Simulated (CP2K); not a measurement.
**Inner-shell spectrum of fluoride dihydrate**

Aim: the absorption lines of gas-phase fluoride dihydrate (F K and O K edges), atom by atom, and how they depend on functional, basis and the core-level correction.

Program: CP2K 2026.2. Level of theory: linear-response TDDFT with core-valence separation, all-electron GAPW. Results are calculated unless marked as measured.

## 1. Set-up

Bond lengths: O2–H4 0.974 Å, O2–H5 1.001 Å, O3–H6 1.002 Å, O3–H7 0.974 Å. Angles: H4–O2–H5 92.6°, H6–O3–H7 92.6°.

## 2. Geometry

The start structure is a rough guess, built from the bonding pattern.

run.inp reads:

```
&GLOBAL
  PROJECT mol
  RUN_TYPE GEO_OPT
  PRINT_LEVEL LOW
  PREFERRED_DIAG_LIBRARY SCALAPACK
&END GLOBAL
&MOTION
  &GEO_OPT
    OPTIMIZER BFGS
    MAX_ITER 160
    MAX_FORCE 1.0E-3
    RMS_FORCE 6.0E-4
    MAX_DR 2.0E-2
    RMS_DR 1.0E-2
  &END GEO_OPT
&END MOTION
&FORCE_EVAL
  &DFT
    BASIS_SET_FILE_NAME BASIS_MOLOPT_UZH
    POTENTIAL_FILE_NAME POTENTIAL_UZH
    CHARGE -1
    &MGRID
      CUTOFF 320
      REL_CUTOFF 40
    &END MGRID
    &POISSON
      PERIODIC NONE
      PSOLVER WAVELET
    &END POISSON
    &SCF
      EPS_SCF 1.0E-6
      MAX_SCF 60
    &END SCF
    &XC
      &XC_FUNCTIONAL PBE
      &END XC_FUNCTIONAL
    &END XC
  &END DFT
  &SUBSYS
    &CELL
      ABC 12 12 12
      PERIODIC NONE
    &END CELL
    &TOPOLOGY
      &CENTER_COORDINATES
      &END CENTER_COORDINATES
    &END TOPOLOGY
    &COORD
      F    -0.013900    0.140300    0.003400
      O    -1.205500   -0.042300   -2.386900
      O     1.201600    0.081600    2.387900
      H    -1.771500   -0.434000   -1.697700
      H    -0.492200    0.201300   -1.727500
      H     0.451400    0.211700    1.737300
      H     1.830100   -0.158500    1.683500
    &END COORD
    &KIND F
      BASIS_SET TZV2P-MOLOPT-PBE-GTH-q7
      POTENTIAL GTH-PBE-q7
    &END KIND
    &KIND O
      BASIS_SET TZV2P-MOLOPT-PBE-GTH-q6
      POTENTIAL GTH-PBE-q6
    &END KIND
    &KIND H
      BASIS_SET TZV2P-MOLOPT-PBE-GTH-q1
      POTENTIAL GTH-PBE-q1
    &END KIND
  &END SUBSYS
&END FORCE_EVAL
```

Command:

```bash
OMP_NUM_THREADS=2 cp2k.psmp -i run.inp -o run.out
```

Numbers of over 12 decimals in the logs are rounded to 6 here.

The log of the run:

```text
 [... set-up and first SCF ...]
    13 DIIS/Diag.  0.15E-05    1.3     0.00000049       -58.7583965682 -7.68E-11
  *** SCF run converged in    13 steps ***
  Electronic density on regular grids:        -24.0000002475       -0.0000002475
  Core density on regular grids:               22.9999999994       -0.0000000006
  Total charge density on r-space grids:       -1.0000002481
  Total charge density g-space grids:          -1.0000002481
  Overlap energy of the core charge distribution:               5.19055e-08
[...]
Total charge density on r-space grids:       -0.9999983702
  Total charge density g-space grids:          -0.9999983702
  Overlap energy of the core charge distribution:               4.94998e-08
  Self energy of the core charge distribution:               -153.061826
  Core Hamiltonian energy:                                     44.050437
  Hartree energy:                                              63.593929
  Exchange-correlation energy:                                -13.354841
  Total energy:                                               -58.772301
 ENERGY| Total FORCE_EVAL ( QS ) energy [hartree]            -58.772301
```

It took 5.5 min on 2 threads of Arm Neoverse V2, shared host; peak memory 0.98 GiB.

The optimisation converged. Bond lengths (Å): O–H 0.969 to 1.037.

## 3. F K edge, PBEh(45%), aug-cc-pVDZ

These atoms are excited: F1 (takes 2 H bonds).

run.inp reads:

```
&GLOBAL
  PROJECT mol
  RUN_TYPE ENERGY
  PRINT_LEVEL LOW
  PREFERRED_DIAG_LIBRARY SCALAPACK
&END GLOBAL
&FORCE_EVAL
  &DFT
    BASIS_SET_FILE_NAME EMSL_BASIS_SETS
    POTENTIAL_FILE_NAME POTENTIAL
    AUTO_BASIS RI_XAS MEDIUM
    CHARGE -1
    &MGRID
      CUTOFF 300
      REL_CUTOFF 50
      NGRIDS 5
    &END MGRID
    &QS
      METHOD GAPW
    &END QS
    &POISSON
      PERIODIC NONE
      PSOLVER WAVELET
    &END POISSON
    &SCF
      SCF_GUESS ATOMIC
      EPS_SCF 1.0E-07
      MAX_SCF 60
    &END SCF
    &XC
      &XC_FUNCTIONAL
        &HYB_GGA_XC_PBEH
          _BETA 0.45
        &END HYB_GGA_XC_PBEH
      &END XC_FUNCTIONAL
      &HF
        FRACTION 0.45
        &MEMORY
          MAX_MEMORY 4800
        &END MEMORY
      &END HF
    &END XC
    &XAS_TDP
      &DONOR_STATES
        DEFINE_EXCITED BY_INDEX
        ATOM_LIST 1
        STATE_TYPES 1s
        N_SEARCH 3
        LOCALIZE
      &END DONOR_STATES
      TAMM_DANCOFF T
      N_EXCITED 24
      GRID F 150 200
      &KERNEL
        RI_REGION 3
        &XC_FUNCTIONAL
          &HYB_GGA_XC_PBEH
            _BETA 0.45
          &END HYB_GGA_XC_PBEH
        &END XC_FUNCTIONAL
        &EXACT_EXCHANGE
          FRACTION 0.45
        &END EXACT_EXCHANGE
      &END KERNEL
    &END XAS_TDP
    &LOCALIZE
    &END LOCALIZE
  &END DFT
  &SUBSYS
    &CELL
      ABC 13 13 13
      PERIODIC NONE
    &END CELL
    &TOPOLOGY
      &CENTER_COORDINATES
      &END CENTER_COORDINATES
    &END TOPOLOGY
    &COORD
      F    -0.041755    0.297178    0.003375
      O    -1.113035   -0.060705   -2.223433
      O     1.115778    0.119078    2.226439
      H    -1.929263   -0.504465   -1.949379
      H    -0.639512    0.098194   -1.314149
      H     0.608401    0.198050    1.327605
      H     1.999386   -0.147331    1.929542
    &END COORD
    &KIND F
      BASIS_SET aug-cc-pVDZ
      POTENTIAL ALL
    &END KIND
    &KIND O
      BASIS_SET aug-cc-pVDZ
      POTENTIAL ALL
    &END KIND
    &KIND H
      BASIS_SET aug-cc-pVDZ
      POTENTIAL ALL
    &END KIND
  &END SUBSYS
&END FORCE_EVAL
```

The log of the run:

```text
[banner, memory and clock lines left out]
 [... set-up lines ...]
 [... banner ...]
 TOTAL NUMBERS AND MAXIMUM NUMBERS
  Total number of            - Atomic kinds:                                   3
                             - Atoms:                                          7
                             - Shell sets:                                    44
                             - Shells:                                        47
                             - Primitive Cartesian functions:                 79
                             - Cartesian basis functions:                    111
                             - Spherical basis functions:                    105
  Maximum angular momentum of the orbital basis functions:                     2
 SCF PARAMETERS         Density guess:                                    ATOMIC
                        max_scf:                                              60
                        max_scf_history:                                       0
                        max_diis:                                              4
                        eps_scf:                                        1.00E-07
                        eps_scf_history:                                0.00E+00
                        eps_diis:                                       1.00E-01
                        eps_eigval:                                     1.00E-05
                        level_shift [a.u.]:                             0.000000
                        Mixing method:                           DIRECT_P_MIXING
                        No outer SCF
 Extrapolation method: initial_guess
 Number of electrons:                                                         30
 Number of occupied orbitals:                                                 15
 Number of molecular orbitals:                                                15
 Number of orbital functions:                                                105
 Number of independent orbital functions:                                    105
 SCF WAVEFUNCTION OPTIMIZATION
  Step     Update method      Time    Convergence         Total energy    Change
     1 P_Mix/Diag. 0.40E+00    4.1     0.38336377      -257.1319055411 -2.57E+02
     2 P_Mix/Diag. 0.40E+00    1.8     0.24232466      -255.2487566329  1.88E+00
     3 P_Mix/Diag. 0.40E+00    1.8     0.15243857      -254.1535169341  1.10E+00
     4 P_Mix/Diag. 0.40E+00    1.8     0.09523492      -253.5096908460  6.44E-01
     5 DIIS/Diag.  0.50E-02    1.8     0.06223355      -253.1284506156  3.81E-01
     6 DIIS/Diag.  0.14E-02    1.7     0.00124503      -252.5643055838  5.64E-01
     7 DIIS/Diag.  0.15E-02    1.7     0.00083729      -252.5643068540 -1.27E-06
     8 DIIS/Diag.  0.69E-03    1.8     0.00030529      -252.5643082978 -1.44E-06
     9 DIIS/Diag.  0.85E-04    1.7     0.00002675      -252.5643088276 -5.30E-07
    10 DIIS/Diag.  0.27E-04    1.7     0.00000865      -252.5643088316 -3.98E-09
    11 DIIS/Diag.  0.14E-04    1.7     0.00000428      -252.5643088320 -4.03E-10
    12 DIIS/Diag.  0.83E-05    1.7     0.00000238      -252.5643088320 -2.85E-11
    13 DIIS/Diag.  0.45E-06    1.7     0.00000015      -252.5643088320 -1.28E-11
    14 DIIS/Diag.  0.17E-06    1.7     0.00000007      -252.5643088320  0.00E+00
  *** SCF run converged in    14 steps ***
  Electronic density on regular grids:        -23.1869444281        6.8130555719
  Core density on regular grids:               29.0000000000        0.0000000000
  Hard and soft densities (Lebedev):          -87.2032813088      -80.3902254698
  Total Rho_soft + Rho1_hard - Rho1_soft      -30.0000002671
  Total charge density (r-space):              -1.0000002671
  Total Rho_soft + Rho0_soft (g-space):        -1.0000004095
  Overlap energy of the core charge distribution:               8.2765e-08
  Self energy of the core charge distribution:               -256.025526
  Core Hamiltonian energy:                                    -15.549494
  Hartree energy:                                              64.006672
  Exchange-correlation energy:                                 -7.243077
  Hartree-Fock Exchange energy:                               -12.642299
  GAPW| Exc from hard and soft atomic rho1:                    -9.205420
  GAPW| local Eh = 1 center integrals:                        -15.905165
  Total energy:                                              -252.564309
  !===========================================================================!
  !                              XAS TDP                                      !
  !    Starting TDDFPT driven X-rays absorption spectroscopy calculations     !
  !===========================================================================!
  # Create and initialize the XAS_TDP environment
 LOCALIZE| The spread relative to a set of orbitals is computed
 LOCALIZE| Orbitals to be localized: Those with index between          1 and        3
 LOCALIZE| Spread defined by the Berry phase operator
 LOCALIZE| Optimal unitary transformation generated by Jacobi algorithm
  XAS_TDP| Reference calculation: Restricted Closed-Shell Kohn-Sham
  XAS_TDP| Tamm-Dancoff Approximation (TDA): On
  XAS_TDP| Transition Dipole Representation: VELOCITY
  XAS_TDP| EPS_PGF_XAS: 1.0E-05 (= EPS_PGF_ORB)
  XAS_TDP| EPS_FILTER: 1.0E-10
  XAS_TDP| Radial Grid(s) Info: Kind,  na,  nr
                                   F, 150, 200
  XAS_TDP| RI Region's Radius:  3.00 Ang
  XAS_TDP| XC Kernel Functional(s) used for the kernel:
 [... set-up lines ...]
  XAS_TDP| Exact Exchange Kernel: Yes
  EXACT_EXCHANGE| Scale: 0.450
  EXACT_EXCHANGE| Potential : Coulomb
  EXACT_EXCHANGE| EPS_SCREENING: 1.0E-08
  XAS_TDP| Overlap matrix occupation:  1.00
  # Localizing core orbitals for better identification
    Spread Functional     sum_in -w_i ln(|z_in|^2)    sum_in w_i(1-|z_in|^2)
                          sum_in w_i(1-|z_in|^2)/n
    Initial Spread (Berry) :                 0.1487493953        0.1486680220
                                             0.0495560073
    Localization by iterative Jacobi rotation
    Localization  for spin   1 converged in      1 iterations
    Spread Functional     sum_in -w_i ln(|z_in|^2)    sum_in w_i(1-|z_in|^2)
                          sum_in w_i(1-|z_in|^2)/n
    Total Spread (Berry) :                   0.1487399094        0.1486585471
                                             0.0495528490
  # Diagonalize localized MOs wrt the KS matrix in the subspace of each excited
    atom for better donor state identification.
  # Assign the relevant subset of the    3  lowest energy MOs to excited atoms
                    Associated    Associated        Distance to   MO spread (Ang^2)
  Spin  MO index    atom index     atom kind    MO center (Ang)   -w_i ln(|z_ij|^2)
     1         1             1             F          5.338E-06           1.170E-02
  # Integrating the xc kernel on the atomic grids ...
      Excited atom, natoms in RI_REGION:
                 1                    7
  # Computing the RI 3-center Coulomb integrals ...
  # Computing the RI 3-center Exchange integrals for batch    1(/   1) of 1 atoms of kind: F
  # Start of calculations for donor state of type 1s for atom   1 of kind F
    The following localized MO(s) have been associated with the donor state(s)
    based on the overlap with the components of a minimal STO basis:
                                             Spin   MO index     overlap(sum)
                                                1          1          0.99855
    The next best overlap for spin 1 is 0.00000 for MO with index    1
    Mulliken population analysis retricted to the associated MO(s) yields:
                                                  Spin  MO index     charge
                                                     1         1      0.999
    Calculations done:
    First singlet XAS excitation energy (eV):                678.720828
  !===========================================================================!
  !     End of TDDFPT driven X-rays absorption spectroscopy calculations      !
  !===========================================================================!
 ENERGY| Total FORCE_EVAL ( QS ) energy [hartree]           -252.564309
```

It took 32 s on 2 threads; peak memory 1.3 GiB; 50 s of CPU time.

105 basis functions. The leading line of an atom is its first one with 35 % of the strongest within 2.5 eV of its lowest line over the strength cut. The first lines with a strength over 0.0015, states within 0.01 eV together:

| atom | energy (eV) | states | strength, one atom |
| --- | --- | --- | --- |
| F1 (takes 2 H bonds) | 680.08 | 1 | 0.0021 |
|  | 681.98 | 1 | 0.0068 |
|  | 682.42 | 1 | 0.0059 |
|  | 682.97 | 1 | 0.0021 |
|  | 683.79 | 1 | 0.0092 |
|  | 684.67 | 1 | 0.0042 |
|  | 684.78 | 1 | 0.0053 |

On this uncorrected scale the thresholds (GW2X ionisation energy less its shift, from the run below) lie at F1 676.7 eV; lines above them are discretised continuum.

Broadened with Gaussians of full width 0.5 eV, alike atoms added (oscillator strength per eV; rows of zeros left out):

| E (eV) | sum |
| --- | --- |
| 678.75 | 0.001 |
| 679.00 | 0.002 |
| 679.25 | 0.001 |
| 679.75 | 0.001 |
| 680.00 | 0.004 |
| 680.25 | 0.003 |
| 680.50 | 0.001 |
| 681.50 | 0.001 |
| 681.75 | 0.007 |
| 682.00 | 0.014 |
| 682.25 | 0.014 |
| 682.50 | 0.012 |
| 682.75 | 0.006 |
| 683.00 | 0.004 |
| 683.25 | 0.003 |
| 683.50 | 0.009 |
| 683.75 | 0.019 |
| 684.00 | 0.011 |
| 684.25 | 0.003 |
| 684.50 | 0.010 |
| 684.75 | 0.021 |
| 685.00 | 0.020 |
| 685.25 | 0.010 |
| 685.50 | 0.002 |
| 685.75 | 0.007 |
| 686.00 | 0.015 |
| 686.25 | 0.008 |
| 686.50 | 0.001 |
| 687.00 | 0.001 |
| 687.25 | 0.001 |
| 687.50 | 0.002 |
| 687.75 | 0.007 |
| 688.00 | 0.012 |
| 688.25 | 0.009 |
| 688.50 | 0.010 |
| 688.75 | 0.011 |
| 689.00 | 0.004 |
| 690.00 | 0.003 |

## 4. GW2X correction, F K edge

Changed: GW2X switched on. The orbitals of the earlier run with this functional and basis are copied in, so most of the SCF is skipped.

Changes to run.inp since step 3:

```diff
@@ -25,3 +25,3 @@
     &SCF
-      SCF_GUESS ATOMIC
+      SCF_GUESS RESTART
       EPS_SCF 1.0E-07
@@ -64,2 +64,4 @@
       &END KERNEL
+      &GW2X
+      &END GW2X
     &END XAS_TDP
```

The log of the run:

```text
 [... SCF ...]
 Total energy:                                              -252.564309
 [...]
  # Start of calculations for donor state of type 1s for atom   1 of kind F
    The following localized MO(s) have been associated with the donor state(s)
    based on the overlap with the components of a minimal STO basis:
                                             Spin   MO index     overlap(sum)
                                                1          1          0.99855
    The next best overlap for spin 1 is 0.00000 for MO with index    1
    Mulliken population analysis retricted to the associated MO(s) yields:
                                                  Spin  MO index     charge
                                                     1         1      0.999
    - GW2X correction for donor MO with spin  1 and MO index    1:
                             iteration                convergence (eV)
                                     1                       19.064217
                                     2                        5.619969
                                     3                        0.162261
                                     4                        0.000110
      Final GW2X shift for this donor MO (eV):   5.436244
    Calculations done:
    First singlet XAS excitation energy (eV):                684.157071
    Ionization potentials for XPS (GW2X):                    682.161045
  !===========================================================================!
  !     End of TDDFPT driven X-rays absorption spectroscopy calculations      !
  !===========================================================================!
 ENERGY| Total FORCE_EVAL ( QS ) energy [hartree]           -251.567512
```

Elapsed: 9.6 s, on 2 threads; peak memory 1.3 GiB.

The closing ENERGY line (-251.568 Ha) differs from the SCF total energy (-252.564 Ha); it is printed after the GW2X step and isn't used here.

Against PBEh(45%) in aug-cc-pVDZ, the leading line moves by +5.43 eV, to 687.41 eV.

| atom | GW2X shift (eV) | core ionisation energy (eV) | leading line (eV) | term value (eV) |
| --- | --- | --- | --- | --- |
| F1 | 5.44 | 682.16 | 687.41 | -5.25 |

(Continued in part 2 of 2.)

[Banner, clock and machine lines of the logs are left out without a mark of their own.]

[Logs are printed without paths, hosts, clocks, repeated set-up lines and the standing remarks that a program may print on its own settings, such as how far it seeks lower states.]

[Hosts, paths, dates, database ids (printed as entryN), source tags and the programs' standing remarks are cut or masked in the printed files.]
